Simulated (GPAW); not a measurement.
# A K chain with an H atom on top of one atom: converging a transmission

Aim: the cheapest settings that leave the conductance of a K chain with an H atom on top of one atom unchanged.

Calculated with GPAW 26.7.0; GPAW LCAO, PAW setups; Landauer transmission from Green's functions with principal layers (ASE), zero bias.

**1. The starting structure**

The cell holds 12 atoms: 11 K and 1 H. Its edges and angles: a = 9.000 Å, b = 9.000 Å, c = 45.100 Å, α = 90.0°, β = 90.0°, γ = 90.0°. Regions: left lead, 5 atoms (5 K); channel, 2 atoms (1 K and 1 H); right lead, 5 atoms (5 K). Vacuum lies along a and b. The structure is stacked along c, and the current runs across the ab planes.

**2. Base settings**

All settings start at ordinary values; they are then varied in turn, with meshes following the cell where its length changes.

The input, run.py:

```python
import json
import numpy as np
from ase import Atoms
from ase.transport.calculators import TransportCalculator
from gpaw import GPAW, FermiDirac
from gpaw.lcao.tools import get_lcao_hamiltonian
from scipy.linalg import eigh

# The junction with lead layers at both ends, along the third cell vector
device = Atoms(
    ['K', 'K', 'K', 'K', 'K', 'K', 'H', 'K', 'K', 'K', 'K', 'K'],
    positions=[
        [4.50000, 4.50000, 2.05000],
        [4.50000, 4.50000, 6.15000],
        [4.50000, 4.50000, 10.25000],
        [4.50000, 4.50000, 14.35000],
        [4.50000, 4.50000, 18.45000],
        [4.50000, 4.50000, 22.55000],
        [6.58580, 4.50000, 22.55000],
        [4.50000, 4.50000, 26.65000],
        [4.50000, 4.50000, 30.75000],
        [4.50000, 4.50000, 34.85000],
        [4.50000, 4.50000, 38.95000],
        [4.50000, 4.50000, 43.05000]],
    cell=[[9.0, 0.0, 0.0], [0.0, 9.0, 0.0], [0.0, 0.0, 45.1]],
    pbc=True)

# One principal layer of the lead: the first 3 atoms of the device
lead = Atoms(
    ['K', 'K', 'K'],
    positions=[
        [4.50000, 4.50000, 2.05000],
        [4.50000, 4.50000, 6.15000],
        [4.50000, 4.50000, 10.25000]],
    cell=[[9.0, 0.0, 0.0], [0.0, 9.0, 0.0], [0.0, 0.0, 12.3]],
    pbc=True)

settings = dict(mode='lcao', basis='dzp', xc='LDA', h=0.2,
                occupations=FermiDirac(0.1), maxiter=250,
                mixer=dict(beta=0.1, nmaxold=8, weight=100.0),
                convergence=dict(density=0.0001))
energies = np.arange(-2, 2 + 1e-9, 0.05)
eta = 0.0001
n1, n2 = 1, 1
# k and -k transmit alike, so half of the mesh across the current serves
mesh = [(i, j) for i in range(n1) for j in range(n2) if (i, j) <= (-i % n1, -j % n2)]
weights = np.array([1 if (i, j) == (-i % n1, -j % n2) else 2 for i, j in mesh]) / (n1 * n2)

# [... helper functions left out ...]
fermi_lead = ground_state(lead, (1, 1, 9), 'lead.txt')
fermi_device = ground_state(device, (1, 1, 2), 'device.txt')
# [... loop over the mesh left out, but for ...]
        # Shift the lead onto the potential of the device's first layer
        shift = ((H[:, 0, 0] - H0[:, 0, 0]) / S0[0, 0]).real.mean()
# [...]
kT = 8.617333e-5 * 200
bias = [0.1, 0.2, 0.5, 1.0, 1.5, 2.0]
# [... integrals and printing left out ...]
```

The run is started by

```console
$ OMP_NUM_THREADS=1 OPENBLAS_NUM_THREADS=2 python run.py
```

What it wrote:

```text
basis functions: device 214, principal layer 57
Fermi level: lead -1.8737 eV, device -1.8896 eV; lead shifted by 0.0023 eV
largest coupling past the next layer 3.39e-07 eV, largest misfit of the first layer 0.013 eV
  E-E_F (eV)   T (one spin)  channels
    -2.000    3.1865e-11    0.0000
    -1.950    3.1645e-11    0.0000
    -1.900    3.1421e-11    0.0000
    -1.850    3.1192e-11    0.0000
    -1.800    3.0958e-11    0.0000
    -1.750    3.0717e-11    0.0000
    -1.700    3.0467e-11    0.0000
    -1.650    3.0205e-11    0.0000
    -1.600    2.9923e-11    0.0000
    -1.550    2.9599e-11    0.0000
    -1.500    2.9162e-11    0.0000
    -1.450    2.8108e-11    0.0000
    -1.400    3.2158e-11    0.0000
    -1.350    2.9751e-11    0.0000
    -1.300    2.9230e-11    0.0000
    -1.250    2.8900e-11    0.0000
[...]
1.650    2.5761e-02    2.0000
     1.700    4.3328e-01    2.0000
     1.750    6.9341e-01    2.0000
     1.800    8.1464e-01    2.0000
     1.850    8.6565e-01    2.0000
     1.900    8.8552e-01    2.0000
     1.950    8.8532e-01    2.0000
     2.000    1.9104e+00    3.0000
conductance at 200 K: 0.0022835 G0 a cell; thermopower -159.6 uV/K
current from the zero-bias T(E) at 0.1 V: 0.023025 uA
current from the zero-bias T(E) at 0.2 V: 0.07696 uA
current from the zero-bias T(E) at 0.5 V: 0.69294 uA
current from the zero-bias T(E) at 1.0 V: 4.4971 uA
current from the zero-bias T(E) at 1.5 V: 13.105 uA
current from the zero-bias T(E) at 2.0 V: 27.269 uA
```

The job ended after 3.3 min (2 threads of Intel Xeon Platinum 8259CL at 2.50GHz (Skylake/Cascade Lake), shared host; peak memory 1.5 GiB).

Numbers from this step:

```
conductance                                             : 0.002283 G₀
largest coupling past the next principal layer          : 3.39e-7 eV
largest misfit of the first principal layer             : 0.01331 eV
shift that aligns the lead                              : 0.002322 eV
basis functions of the junction                         : 214
basis functions of a principal layer                    : 57
transmission at the Fermi level (one spin)              : 0.001753
open channels of the lead at the Fermi level (one spin) : 1
```

One spin. The transmission, zone mean by energy, zero at the Fermi level:

energy (eV), log10 transmission, zone mean and a bar from the least value:
```
    -2.00      -10.5 
    -1.85      -10.5 
    -1.70      -10.5 
    -1.60      -10.5 
    -1.45      -10.6 
    -1.30      -10.5 
    -1.15      -10.5 
    -1.05      -10.6 
    -0.90      -10.6 
    -0.75      -10.5 
    -0.60       -1.8 ########################
    -0.50       -1.3 #########################
    -0.35       -1.4 #########################
    -0.20       -1.8 ########################
    -0.05       -4.9 ################
     0.00       -2.8 ######################
     0.05       -2.1 #######################
     0.20       -1.3 ##########################
     0.35       -0.9 ###########################
     0.50       -0.6 ############################
     0.60       -0.4 ############################
     0.75       -0.2 #############################
     0.90       -0.1 #############################
     1.05       -0.1 #############################
     1.15        0.0 #############################
     1.30        0.0 #############################
     1.45        0.0 #############################
     1.60       -0.1 #############################
     1.70       -0.4 ############################
     1.85       -0.1 #############################
     2.00        0.3 ##############################
```

Crossings of the lead's bands, unfolded to its shortest repeat. The open channels, zone mean by energy, zero at the Fermi level:

```csv
energy (eV),"open channels, zone mean"
-0.800,0
-0.600,1
-0.400,1
-0.200,1
0.000,1
0.200,1
0.400,1
0.600,1
0.800,1
1.000,1
1.200,1
1.400,1
1.600,1
1.800,2
2.000,3
```

Not self-consistent under bias; the bias window is split evenly. Table of current through one cell, from the zero-bias transmission by bias:

| bias (V) | current through one cell, from the zero-bias transmission (μA) |
| --- | --- |
| 0.100 | 0.0230 |
| 0.200 | 0.0770 |
| 0.500 | 0.693 |
| 1.000 | 4.50 |
| 1.500 | 13.1 |
| 2.000 | 27.3 |

One computed point stands apart from its neighbours (T = 1.3e-5 at -0.05 eV, between 0.00221 and 0.00175), which enters the thermal average. Couplings past the next layer reach 3.4e-7 eV, small enough to drop; the matrix elements of the cell's first layer differ from the bulk lead's by up to 0.013 eV. That layer keeps its own values in the calculation, and only beyond it is the lead taken as perfect. The Fermi levels of lead and junction count from different zeros of potential, one for each periodic cell; with both set to zero, the small remaining shift is what aligns them. By hand: G = 0.002283 × 77.48 μS = 0.177 μS, a resistance of 5652 kΩ; at 0.1 V a linear junction would pass 0.0177 μA, and the integral over the bias window gives 0.0230 μA.

**3. Width of the vacuum box**

The images of the wire across the vacuum must not overlap or polarise each other.

The cell differs from the one that the last finished run ended in (a 9.000 → 5.000 Å, b 9.000 → 5.000 Å).

Edit run.py of step 2 so:

```diff
@@ -12,15 +12,15 @@
     positions=[
-        [4.50000, 4.50000, 2.05000],
-        [4.50000, 4.50000, 6.15000],
-        [4.50000, 4.50000, 10.25000],
-        [4.50000, 4.50000, 14.35000],
-        [4.50000, 4.50000, 18.45000],
-        [4.50000, 4.50000, 22.55000],
-        [6.58580, 4.50000, 22.55000],
-        [4.50000, 4.50000, 26.65000],
-        [4.50000, 4.50000, 30.75000],
-        [4.50000, 4.50000, 34.85000],
-        [4.50000, 4.50000, 38.95000],
-        [4.50000, 4.50000, 43.05000]],
-    cell=[[9.0, 0.0, 0.0], [0.0, 9.0, 0.0], [0.0, 0.0, 45.1]],
+        [2.50000, 2.50000, 2.05000],
+        [2.50000, 2.50000, 6.15000],
+        [2.50000, 2.50000, 10.25000],
+        [2.50000, 2.50000, 14.35000],
+        [2.50000, 2.50000, 18.45000],
+        [2.50000, 2.50000, 22.55000],
+        [4.58580, 2.50000, 22.55000],
+        [2.50000, 2.50000, 26.65000],
+        [2.50000, 2.50000, 30.75000],
+        [2.50000, 2.50000, 34.85000],
+        [2.50000, 2.50000, 38.95000],
+        [2.50000, 2.50000, 43.05000]],
+    cell=[[5.0, 0.0, 0.0], [0.0, 5.0, 0.0], [0.0, 0.0, 45.1]],
     pbc=True)
@@ -31,6 +31,6 @@
     positions=[
-        [4.50000, 4.50000, 2.05000],
-        [4.50000, 4.50000, 6.15000],
-        [4.50000, 4.50000, 10.25000]],
-    cell=[[9.0, 0.0, 0.0], [0.0, 9.0, 0.0], [0.0, 0.0, 12.3]],
+        [2.50000, 2.50000, 2.05000],
+        [2.50000, 2.50000, 6.15000],
+        [2.50000, 2.50000, 10.25000]],
+    cell=[[5.0, 0.0, 0.0], [0.0, 5.0, 0.0], [0.0, 0.0, 12.3]],
     pbc=True)
```

What it wrote:

```text
basis functions: device 214, principal layer 57
Fermi level: lead -1.1713 eV, device -1.1397 eV; lead shifted by 0.0021 eV
largest coupling past the next layer 3.37e-07 eV, largest misfit of the first layer 0.034 eV
  E-E_F (eV)   T (one spin)  [channel counts left out]
    -2.000    8.3120e-09
    -1.950    8.3619e-09
    -1.900    8.3989e-09
    -1.850    8.4300e-09
    -1.800    8.4579e-09
    -1.750    8.4840e-09
    -1.700    8.5089e-09
    -1.650    8.5330e-09
    -1.600    8.5566e-09
    -1.550    8.5798e-09
    -1.500    8.6027e-09
    -1.450    8.6255e-09
    -1.400    8.6482e-09
    -1.350    8.6708e-09
    -1.300    8.6934e-09
    -1.250    8.7161e-09
[...]
1.650    2.2414e-03
     1.700    8.3373e-04
     1.750    5.3301e-05
     1.800    5.5690e-05
     1.850    8.5383e-04
     1.900    2.6036e-03
     1.950    5.4051e-03
     2.000    9.3629e-03
conductance at 200 K: 0.18973 G0 a cell; thermopower 4.619 uV/K
current from the zero-bias T(E) at 0.1 V: 1.4622 uA
current from the zero-bias T(E) at 0.2 V: 2.8789 uA
current from the zero-bias T(E) at 0.5 V: 6.5298 uA
current from the zero-bias T(E) at 1.0 V: 10.336 uA
current from the zero-bias T(E) at 1.5 V: 11.942 uA
current from the zero-bias T(E) at 2.0 V: 12.947 uA
```

It took 7.9 min on 2 threads; peak memory 0.97 GiB.

This step gave:

```
conductance                                    : 0.1897 G₀
thermopower                                    : 4.619 μV/K
largest coupling past the next principal layer : 3.37e-7 eV
largest misfit of the first principal layer    : 0.03431 eV
shift that aligns the lead                     : 0.002113 eV
transmission at the Fermi level (one spin)     : 0.1915
```

One spin. Table of transmission, zone mean by energy, zero at the Fermi level:

```csv
energy (eV),"transmission, zone mean"
-2.000,8.3e-9
-1.800,8.5e-9
-1.600,8.6e-9
-1.400,8.6e-9
-1.200,8.7e-9
-1.000,8.8e-9
-0.800,8.9e-9
-0.600,0.0158
-0.400,0.0924
-0.200,0.169
-0.050,0.198
0.000,0.191
0.200,0.131
0.400,0.0899
0.600,0.0702
0.800,0.0568
1.000,0.0436
1.200,0.0297
1.400,0.0157
1.600,0.00419
1.800,5.6e-5
2.000,0.00936
```

Not self-consistent under bias; the bias window is split evenly. Current through one cell, from the zero-bias transmission against bias:

```
bias (V)  current through one cell, from the zero-bias transmission (μA)
   0.100                                                            1.46
   0.200                                                            2.88
   0.500                                                            6.53
   1.000                                                            10.3
   1.500                                                            11.9
   2.000                                                            12.9
```

The conductance, 0.190 G₀, lies a factor of 83 above that of the base run.

**4. Varying the width of the vacuum box, box 6 Å**

The cell differs from the one that the last finished run ended in (a 5.000 → 6.000 Å, b 5.000 → 6.000 Å).

Edit run.py of step 3 so:

```diff
@@ -12,15 +12,15 @@
     positions=[
-        [2.50000, 2.50000, 2.05000],
-        [2.50000, 2.50000, 6.15000],
-        [2.50000, 2.50000, 10.25000],
-        [2.50000, 2.50000, 14.35000],
-        [2.50000, 2.50000, 18.45000],
-        [2.50000, 2.50000, 22.55000],
-        [4.58580, 2.50000, 22.55000],
-        [2.50000, 2.50000, 26.65000],
-        [2.50000, 2.50000, 30.75000],
-        [2.50000, 2.50000, 34.85000],
-        [2.50000, 2.50000, 38.95000],
-        [2.50000, 2.50000, 43.05000]],
-    cell=[[5.0, 0.0, 0.0], [0.0, 5.0, 0.0], [0.0, 0.0, 45.1]],
+        [3.00000, 3.00000, 2.05000],
+        [3.00000, 3.00000, 6.15000],
+        [3.00000, 3.00000, 10.25000],
+        [3.00000, 3.00000, 14.35000],
+        [3.00000, 3.00000, 18.45000],
+        [3.00000, 3.00000, 22.55000],
+        [5.08580, 3.00000, 22.55000],
+        [3.00000, 3.00000, 26.65000],
+        [3.00000, 3.00000, 30.75000],
+        [3.00000, 3.00000, 34.85000],
+        [3.00000, 3.00000, 38.95000],
+        [3.00000, 3.00000, 43.05000]],
+    cell=[[6.0, 0.0, 0.0], [0.0, 6.0, 0.0], [0.0, 0.0, 45.1]],
     pbc=True)
@@ -31,6 +31,6 @@
     positions=[
-        [2.50000, 2.50000, 2.05000],
-        [2.50000, 2.50000, 6.15000],
-        [2.50000, 2.50000, 10.25000]],
-    cell=[[5.0, 0.0, 0.0], [0.0, 5.0, 0.0], [0.0, 0.0, 12.3]],
+        [3.00000, 3.00000, 2.05000],
+        [3.00000, 3.00000, 6.15000],
+        [3.00000, 3.00000, 10.25000]],
+    cell=[[6.0, 0.0, 0.0], [0.0, 6.0, 0.0], [0.0, 0.0, 12.3]],
     pbc=True)
```

What it wrote:

```text
basis functions: device 214, principal layer 57
Fermi level: lead -1.5152 eV, device -1.4887 eV; lead shifted by 0.0018 eV
largest coupling past the next layer 3.38e-07 eV, largest misfit of the first layer 0.021 eV
  E-E_F (eV)   T (one spin)  [channel counts left out]
    -2.000    3.0937e-11
    -1.950    3.0688e-11
    -1.900    3.0370e-11
    -1.850    2.7599e-11
    -1.800    3.0396e-11
    -1.750    3.0044e-11
    -1.700    2.9779e-11
    -1.650    2.9534e-11
    -1.600    2.9295e-11
    -1.550    2.9058e-11
    -1.500    2.8823e-11
    -1.450    2.8588e-11
    -1.400    2.8353e-11
    -1.350    2.8119e-11
    -1.300    2.7885e-11
    -1.250    2.7654e-11
[...]
1.650    4.3486e-01
     1.700    8.3214e-01
     1.750    2.0788e-07
     1.800    3.3292e-07
     1.850    1.0642e-01
     1.900    1.9765e-01
     1.950    2.6389e-01
     2.000    3.1891e-01
conductance at 200 K: 0.11256 G0 a cell; thermopower 9.728 uV/K
current from the zero-bias T(E) at 0.1 V: 0.86841 uA
current from the zero-bias T(E) at 0.2 V: 1.7149 uA
current from the zero-bias T(E) at 0.5 V: 3.939 uA
current from the zero-bias T(E) at 1.0 V: 6.2309 uA
current from the zero-bias T(E) at 1.5 V: 6.7156 uA
current from the zero-bias T(E) at 2.0 V: 6.7404 uA
```

It took 6.3 min on 2 threads; peak memory 0.92 GiB.

This step gave:

```yaml
conductance: 0.1126 G₀
thermopower: 9.728 μV/K
largest_coupling_past_the_next_principal_layer: 3.38e-7 eV
largest_misfit_of_the_first_principal_layer: 0.02065 eV
shift_that_aligns_the_lead: 0.001792 eV
transmission_at_the_fermi_level_one_spin: 0.1135
```

One spin. Transmission, zone mean against energy, zero at the Fermi level:

| energy (eV) | transmission, zone mean |
| --- | --- |
| -2.00 | 3.1e-11 |
| -1.85 | 2.8e-11 |
| -1.70 | 3.0e-11 |
| -1.60 | 2.9e-11 |
| -1.45 | 2.9e-11 |
| -1.30 | 2.8e-11 |
| -1.15 | 2.7e-11 |
| -1.05 | 2.7e-11 |
| -0.90 | 2.6e-11 |
| -0.75 | 2.7e-11 |
| -0.60 | 0.0144 |
| -0.50 | 0.0489 |
| -0.35 | 0.0904 |
| -0.20 | 0.122 |
| -0.10 | 0.129 |
| -0.05 | 0.124 |
| 0.00 | 0.113 |
| 0.05 | 0.100 |
| 0.20 | 0.0624 |
| 0.35 | 0.0375 |
| 0.50 | 0.0216 |
| 0.60 | 0.0134 |
| 0.75 | 0.00387 |
| 0.90 | 5.3e-6 |
| 1.05 | 0.00643 |
| 1.15 | 0.0198 |
| 1.30 | 0.0605 |
| 1.45 | 0.138 |
| 1.60 | 0.302 |
| 1.70 | 0.832 |
| 1.85 | 0.106 |
| 2.00 | 0.319 |

Not self-consistent under bias; the bias window is split evenly. Table of current through one cell, from the zero-bias transmission by bias:

```csv
bias (V),"current through one cell, from the zero-bias transmission (μA)"
0.100,0.868
0.200,1.71
0.500,3.94
1.000,6.23
1.500,6.72
2.000,6.74
```

The conductance, 0.113 G₀, lies a factor of 49 above that of the base run.

**5. Varying the width of the vacuum box, box 7.5 Å**

The cell differs from the one that the last finished run ended in (a 6.000 → 7.500 Å, b 6.000 → 7.500 Å).

Edit run.py of step 4 so:

```diff
@@ -12,15 +12,15 @@
     positions=[
-        [3.00000, 3.00000, 2.05000],
-        [3.00000, 3.00000, 6.15000],
-        [3.00000, 3.00000, 10.25000],
-        [3.00000, 3.00000, 14.35000],
-        [3.00000, 3.00000, 18.45000],
-        [3.00000, 3.00000, 22.55000],
-        [5.08580, 3.00000, 22.55000],
-        [3.00000, 3.00000, 26.65000],
-        [3.00000, 3.00000, 30.75000],
-        [3.00000, 3.00000, 34.85000],
-        [3.00000, 3.00000, 38.95000],
-        [3.00000, 3.00000, 43.05000]],
-    cell=[[6.0, 0.0, 0.0], [0.0, 6.0, 0.0], [0.0, 0.0, 45.1]],
+        [3.75000, 3.75000, 2.05000],
+        [3.75000, 3.75000, 6.15000],
+        [3.75000, 3.75000, 10.25000],
+        [3.75000, 3.75000, 14.35000],
+        [3.75000, 3.75000, 18.45000],
+        [3.75000, 3.75000, 22.55000],
+        [5.83580, 3.75000, 22.55000],
+        [3.75000, 3.75000, 26.65000],
+        [3.75000, 3.75000, 30.75000],
+        [3.75000, 3.75000, 34.85000],
+        [3.75000, 3.75000, 38.95000],
+        [3.75000, 3.75000, 43.05000]],
+    cell=[[7.5, 0.0, 0.0], [0.0, 7.5, 0.0], [0.0, 0.0, 45.1]],
     pbc=True)
@@ -31,6 +31,6 @@
     positions=[
-        [3.00000, 3.00000, 2.05000],
-        [3.00000, 3.00000, 6.15000],
-        [3.00000, 3.00000, 10.25000]],
-    cell=[[6.0, 0.0, 0.0], [0.0, 6.0, 0.0], [0.0, 0.0, 12.3]],
+        [3.75000, 3.75000, 2.05000],
+        [3.75000, 3.75000, 6.15000],
+        [3.75000, 3.75000, 10.25000]],
+    cell=[[7.5, 0.0, 0.0], [0.0, 7.5, 0.0], [0.0, 0.0, 12.3]],
     pbc=True)
```

What it wrote:

```text
basis functions: device 214, principal layer 57
Fermi level: lead -1.7593 eV, device -1.7518 eV; lead shifted by 0.0016 eV
largest coupling past the next layer 3.39e-07 eV, largest misfit of the first layer 0.013 eV
  E-E_F (eV)   T (one spin)  channels
    -2.000    2.0916e-12    0.0000
    -1.950    2.1378e-12    0.0000
    -1.900    2.1854e-12    0.0000
[...]
1.950    6.5663e-01    1.0000
     2.000    8.3569e-01    1.0000
conductance at 200 K: 0.016319 G0 a cell; thermopower 46.1 uV/K
current from the zero-bias T(E) at 0.1 V: 0.12813 uA
current from the zero-bias T(E) at 0.2 V: 0.26586 uA
current from the zero-bias T(E) at 0.5 V: 0.79237 uA
current from the zero-bias T(E) at 1.0 V: 2.1806 uA
current from the zero-bias T(E) at 1.5 V: 4.5818 uA
current from the zero-bias T(E) at 2.0 V: 10.916 uA
```

It took 4.5 min on 2 threads; peak memory 1.2 GiB.

One spin. Table of transmission, zone mean by energy, zero at the Fermi level:

```csv
energy (eV),"transmission, zone mean"
-2.00,2.1e-12
-1.90,2.2e-12
-1.80,2.3e-12
-1.70,2.4e-12
-1.55,2.9e-12
-1.45,2.7e-12
-1.35,2.8e-12
-1.25,2.9e-12
-1.15,3.1e-12
-1.05,3.2e-12
-0.90,3.4e-12
-0.80,3.4e-12
-0.70,3.8e-12
-0.60,0.0125
-0.50,0.0445
-0.40,0.0581
-0.25,0.0531
-0.15,0.0417
-0.05,0.0248
0.00,0.0163
0.05,0.00915
0.15,9.7e-4
0.25,0.00107
0.40,0.0182
0.50,0.0455
0.60,0.0911
0.70,0.158
0.80,0.246
0.90,0.351
1.05,0.528
1.15,0.645
1.25,0.750
1.35,0.838
1.45,0.910
1.55,0.969
1.60,0.994
1.70,1.2e-7
1.80,3.1e-8
1.90,9.3e-7
2.00,0.836
```

The conductance, 0.0163 G₀, lies a factor of 7.1 above that of the base run.

[end of part 1 of 4]

[Logs are printed without paths, hosts, clocks, repeated set-up lines and the standing remarks that a program may print on its own settings, such as how far it seeks lower states.]

[Hosts, paths, dates, database ids (printed as entryN), source tags and the programs' standing remarks are cut or masked in the printed files.]
